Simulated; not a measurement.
Computed results, one entry a study.

## Stretching the linear Sn chain

The cell holds 1 atom: 1 Sn. Its edges and angles: a = 7.500 Å, b = 7.500 Å, c = 2.787 Å, α = 90.0°, β = 90.0°, γ = 90.0°. Vacuum lies along a and b. The structure's axis is c.

```
Sn
1.0
     7.50000    0.00000    0.00000
     0.00000    7.50000    0.00000
     0.00000    0.00000    2.78744
Sn
1
Direct
  0.50000 0.50000 0.00000
```

- method: DFT PBE, plane waves, PAW; relaxation of a chain's period (and 1 further level or step)
- program: unnamed code
- settings of one run: cutoff 420 eV, 1×1×31 k-mesh, Fermi-Dirac occupations, smearing width 0.05 eV, collinear spin, starting moments 0.5 μB
- cost: 11 runs, 3.2 min in all on 4 threads of Arm Neoverse V1, shared host (the runs of this entry)
- notes: Values taken over the cell’s volume include its vacuum. The program’s warnings: seeded moment not kept. No search over magnetic orders was made; another may lie lower. For the perfect chain only parallel moments were started; its antiparallel and spiral orders were not tested. The lead’s cell of one atom keeps the chain straight and evenly spaced; a zigzag or dimerised form may lie lower.
- relaxed cell length: 2.787 Å
- conductance at period × 0.88: 3.00 G₀
- conductance at period × 1.0: 3.00 G₀
- conductance at period × 1.13: 3.00 G₀
- conductance at period × 1.3: 2.00 G₀
- absolute moment at period × 0.88: 0 μB
- absolute moment at period × 1.0: 0 μB
- absolute moment at period × 1.3: 1.30 μB

In these runs no moment survives at the shortest period, and one is present from a factor of 1.3 on: longer bonds narrow the bands, which favours exchange splitting. The conductance goes from 3.00 G₀ at the shortest period to 2.00 G₀ at the longest, while the magnetic state changes too.

[Logs are printed without paths, hosts, clocks, repeated set-up lines and the standing remarks that a program may print on its own settings, such as how far it seeks lower states.]

[Hosts, paths, dates, database ids (printed as entryN), source tags and the programs' standing remarks are cut or masked in the printed files.]
